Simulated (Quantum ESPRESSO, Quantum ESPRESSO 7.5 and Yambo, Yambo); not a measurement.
## A GW chain in Yambo: ZrSeS (1T monolayer (Janus))

Wanted: ground state, empty states, screening and self-energy for ZrSeS (1T monolayer (Janus)).

Program: Quantum ESPRESSO 7.5 and Yambo 5.3.0. Level of theory: PBE and many-body steps on it, plane waves. Results are calculated unless marked as measured.

Report form: the programs' logs are mostly left out.

## 1. Set-up

The cell holds 3 atoms: 1 Zr, 1 S and 1 Se. Its edges and angles: a = 3.748 Å, b = 3.748 Å, c = 16.000 Å, α = 90.0°, β = 90.0°, γ = 120.0°. Vacuum lies along c.

The structure was relaxed with PBE. The runs that relaxed it are not among those shown.

## 2. Ground state

This step: Quantum ESPRESSO 7.5; DFT, PBE, plane waves, norm-conserving pseudopotentials.

The ground-state density comes first.

File pw.in:

```
&control
  calculation = 'scf'
  prefix = 'x'
  outdir = 'o'
  pseudo_dir = 'pseudo'
/
&system
  ibrav = 0
  nat = 3
  ntyp = 3
  ecutwfc = 78.0
  nbnd = 22
  force_symmorphic = .true.
/
&electrons
  conv_thr = 1e-10
  electron_maxstep = 80
  mixing_beta = 0.5
/
ATOMIC_SPECIES
  Zr 91.224 Zr.upf
  S 32.06 S.upf
  Se 78.971 Se.upf
CELL_PARAMETERS angstrom
  3.7479511334 0.0000000002 0.0000000000
  -1.8739755668 3.2458208936 0.0000000000
  0.0000000000 0.0000000000 16.0000000000
ATOMIC_POSITIONS crystal
  Zr 0.0000000000 0.0000000000 0.5051880381
  S 0.3333333333 0.6666666667 0.5917511271
  Se 0.6666666667 0.3333333333 0.4030608348
K_POINTS automatic
  9 9 1 0 0 0
```

Launch:

```sh
OMP_NUM_THREADS=1 mpirun -n 4 pw.x -nk 4 -in pw.in > pw.out
```

It took 18 s on 4 MPI ranks of Arm Neoverse V2, shared host; peak memory 0.61 GiB.

Numbers from this step:

- total energy: -4981.1586 eV
- gap: 0.7768 eV
- k of the valence top: 0, 0, 0
- k of the conduction bottom: 0, 0.4444, 0
- least direct gap: 1.264 eV

The gap is indirect, with the least direct gap 0.49 eV higher.

## 3. Bands along the symmetry lines

Levels along a band path, at the cheap level, show where the edges lie and whether the meshes to come will hold them.

File pw.in:

```
&control
  calculation = 'bands'
  prefix = 'x'
  outdir = 'o'
  pseudo_dir = 'pseudo'
/
&system
  ibrav = 0
  nat = 3
  ntyp = 3
  ecutwfc = 78.0
  nbnd = 23
  force_symmorphic = .true.
/
&electrons
  conv_thr = 1e-9
  electron_maxstep = 80
  diago_full_acc = .true.
  diago_thr_init = 5e-6
/
ATOMIC_SPECIES
  Zr 91.224 Zr.upf
  S 32.06 S.upf
  Se 78.971 Se.upf
CELL_PARAMETERS angstrom
  3.7479511334 0.0000000002 0.0000000000
  -1.8739755668 3.2458208936 0.0000000000
  0.0000000000 0.0000000000 16.0000000000
ATOMIC_POSITIONS crystal
  Zr 0.0000000000 0.0000000000 0.5051880381
  S 0.3333333333 0.6666666667 0.5917511271
  Se 0.6666666667 0.3333333333 0.4030608348
K_POINTS crystal
  25
  0.00000000 0.00000000 0.00000000 1
  0.06250000 0.00000000 0.00000000 1
  0.12500000 0.00000000 0.00000000 1
  0.18750000 0.00000000 0.00000000 1
  0.25000000 0.00000000 0.00000000 1
  0.31250000 0.00000000 0.00000000 1
  0.37500000 0.00000000 0.00000000 1
  0.43750000 0.00000000 0.00000000 1
  0.50000000 0.00000000 0.00000000 1
  0.47916667 0.04166667 0.00000000 1
  0.45833333 0.08333333 0.00000000 1
  0.43750000 0.12500000 0.00000000 1
  0.41666666 0.16666666 0.00000000 1
  0.39583333 0.20833333 0.00000000 1
  0.37500000 0.25000000 0.00000000 1
  0.35416666 0.29166666 0.00000000 1
  0.33333333 0.33333333 0.00000000 1
  0.29166666 0.29166666 0.00000000 1
  0.25000000 0.25000000 0.00000000 1
  0.20833333 0.20833333 0.00000000 1
  0.16666666 0.16666666 0.00000000 1
  0.12500000 0.12500000 0.00000000 1
  0.08333333 0.08333333 0.00000000 1
  0.04166667 0.04166667 0.00000000 1
  0.00000000 0.00000000 0.00000000 1
```

Run time: 12 s. Hardware: 4 MPI ranks; peak memory 0.48 GiB; 49 s of CPU time.

Numbers from this step:

```
gap                        : 0.7574 eV
k of the valence top       : 0, 0, 0
k of the conduction bottom : 0.5, 0, 0
least direct gap           : 1.264 eV
```

The gap is 0.757 eV, −0.019 eV from the run before at this level.

The electronic bands at the labelled points (eV, zero at the top of the highest filled band):

```
  point  band 14  band 15  band 16  band 17  band 18  band 19  band 20  band 21
      Γ    -2.84    -1.08     0.00     0.00     1.26     1.26     2.08     4.73
halfway    -2.64    -2.37    -0.89    -0.72     1.08     2.38     2.70     4.02
      M    -2.66    -2.49    -1.41    -1.01     0.76     2.81     3.09     5.00
halfway    -2.61    -2.31    -1.90    -1.47     1.44     2.72     2.89     4.46
      K    -3.27    -2.14    -1.93    -1.87     1.96     2.49     2.77     4.56
halfway    -2.85    -2.26    -1.51    -0.75     1.59     2.01     2.97     4.04
      Γ    -2.84    -1.08     0.00     0.00     1.26     1.26     2.08     4.73
```

## 4. Empty states on the mesh, 6×6×1 mesh, 46 bands

The sums over transitions need many empty states on a uniform mesh; this step solves for them.

File pw.in:

```
&control
  calculation = 'nscf'
  prefix = 'x'
  outdir = 'o'
  pseudo_dir = 'pseudo'
/
&system
  ibrav = 0
  nat = 3
  ntyp = 3
  ecutwfc = 78.0
  nbnd = 46
  force_symmorphic = .true.
/
&electrons
  conv_thr = 1e-9
  electron_maxstep = 80
  diago_full_acc = .true.
  diago_thr_init = 5e-6
/
ATOMIC_SPECIES
  Zr 91.224 Zr.upf
  S 32.06 S.upf
  Se 78.971 Se.upf
CELL_PARAMETERS angstrom
  3.7479511334 0.0000000002 0.0000000000
  -1.8739755668 3.2458208936 0.0000000000
  0.0000000000 0.0000000000 16.0000000000
ATOMIC_POSITIONS crystal
  Zr 0.0000000000 0.0000000000 0.5051880381
  S 0.3333333333 0.6666666667 0.5917511271
  Se 0.6666666667 0.3333333333 0.4030608348
K_POINTS automatic
  6 6 1 0 0 0
```

The job ended after 10 s (4 MPI ranks; peak memory 0.62 GiB; 41 s of CPU time).

Numbers from this step:

- gap: 0.7574 eV
- k of the valence top: 0, 0, 0
- k of the conduction bottom: 0, -0.5, 0
- least direct gap: 1.264 eV
- k points computed: 7
- lowest point of the top converged band, above the valence top: 15.53 eV

On this mesh the gap is 0.757 eV.

## 5. Conversion and set-up

This step: Yambo 5.3.0; conversion and set-up on PBE, plane waves, norm-conserving pseudopotentials.

The states are converted to the many-body program's format and the q mesh is built.

Launch:

```sh
(cd o/x.save; p2y > p2y.log; mv SAVE ../..); yambo > setup.log
```

## 6. Screening and self-energy, 6×6×1 mesh, 46 bands, screening to 54.4 eV

G0W0 replaces the xc potential by the self-energy, built once from these orbitals. Only a window of levels is corrected, while the sums run over the empty bands that the input names.

This step: G0W0 on PBE, plane waves, norm-conserving pseudopotentials.

File gw1.in:

```
HF_and_locXC
gw0
dyson
ppa
em1d
rim_cut
rim_w
RandQpts= 3000000
RandGvec= 100 RL
CUTGeo= "slab z"
RandGvecW= 9 RL
EXXRLvcs= 78 Ry
VXCRLvcs= 312 Ry
Chimod= "HARTREE"
% BndsRnXp
 1 | 46 |
%
NGsBlkXp= 4 Ry
% LongDrXp
 1 | 1 | 0 |
%
% GbndRnge
 1 | 46 |
%
DysSolver= "n"
ExtendOut
PPAPntXp= 27.21138 eV
% QPkrange
 1 | 1 | 16 | 19 |
 4 | 4 | 16 | 19 |
%
```

Launch:

```sh
OMP_NUM_THREADS=1 mpirun -n 4 yambo -F gw1.in -J gw1 -C gw1 > gw1.log
```

Numbers from this step:

* G0W0 gap on the points computed: 2.406 eV
* starting gap on the mesh: 0.7574 eV
* k of the valence top: 0, 0, 0
* k of the conduction bottom: 0, -0.5, 0
* least direct G0W0 gap on the computed points: 3.154 eV
* Z at the valence top: 0.7464
* Z at the conduction bottom: 0.7416

The gap on the mesh goes from 0.76 eV to 2.41 eV, a correction of +1.65 eV.

Limits: finite bands, cutoff and mesh; exchange with frozen shells missing; no spin-orbit coupling. v1 is the top filled band, c1 the lowest empty one. The levels before and after the correction (eV, zero at the valence-band top of each column):

```
           conduction bottom  valence top
Kohn-Sham               0.76         0.00
     G0W0               2.41         0.00
```

```
                   level  energy (eV)
Kohn-Sham        Γ v2-v1        0.000
Kohn-Sham        Γ c1-c2        1.264
Kohn-Sham  (0 -0.5 0) v2       -1.411
Kohn-Sham  (0 -0.5 0) v1       -1.012
Kohn-Sham  (0 -0.5 0) c1        0.757
Kohn-Sham  (0 -0.5 0) c2        2.813
     G0W0        Γ v2-v1        0.000
     G0W0        Γ c1-c2        3.154
     G0W0  (0 -0.5 0) v2       -1.586
     G0W0  (0 -0.5 0) v1       -1.121
     G0W0  (0 -0.5 0) c1        2.406
     G0W0  (0 -0.5 0) c2        4.896
```

## 7. Where the time went

Times are wall times on the hardware named with each run, good to a factor of about two.

```
                          step   time  memory (GiB)
                  ground state   18 s          0.61
bands along the symmetry lines   12 s          0.48
      empty states on the mesh   10 s          0.62
```

## 8. Summary of results

```
PBE gap              : 0.76 eV, indirect
G0W0 gap on the mesh : 2.41 eV
GW settings          : 6×6×1 mesh, 46 bands, screening to 54.4 eV, Godby-Needs plasmon pole
known limits         : not at the basis limit; exchange with frozen shells missing; no spin-orbit coupling
```

G0W0 moves the gap on the mesh from 0.76 eV to 2.41 eV (+1.65 eV), with Z of 0.75 and 0.74 at the edges. Only 2 of the mesh's irreducible points were corrected, so a valley elsewhere could overtake. The dearest step here is «screening and self-energy». Bands and cutoff are finite, so the gap is not at the basis limit. The miss can reach some tenths of an eV and take either sign; the mesh is an error of its own. In the G0W0 run levels were corrected at 2 k points alone, so a gap called «on the mesh» is the least over those, and an edge elsewhere would be missed. The norm-conserving file of at least one element keeps a d shell over frozen s and p shells of the same row. Exchange with those shells is missing from the self-energy, an error of 0.3 to 0.9 eV in cases checked, whose sign depends on which edge lies on those atoms. The many-body steps are scalar-relativistic: spin-orbit coupling is not in them.

[Paths, hosts, dates, memory and timing lines, banners, echoed tables and standing remarks are left out of the program output.]

[Logs are printed without paths, hosts, clocks, repeated set-up lines and the standing remarks that a program may print on its own settings, such as how far it seeks lower states.]

[Runs of the session that timed out or met a known fault of the program may be left out.]

[Hosts, paths, dates, database ids (printed as entryN), source tags and the programs' standing remarks are cut or masked in the printed files.]
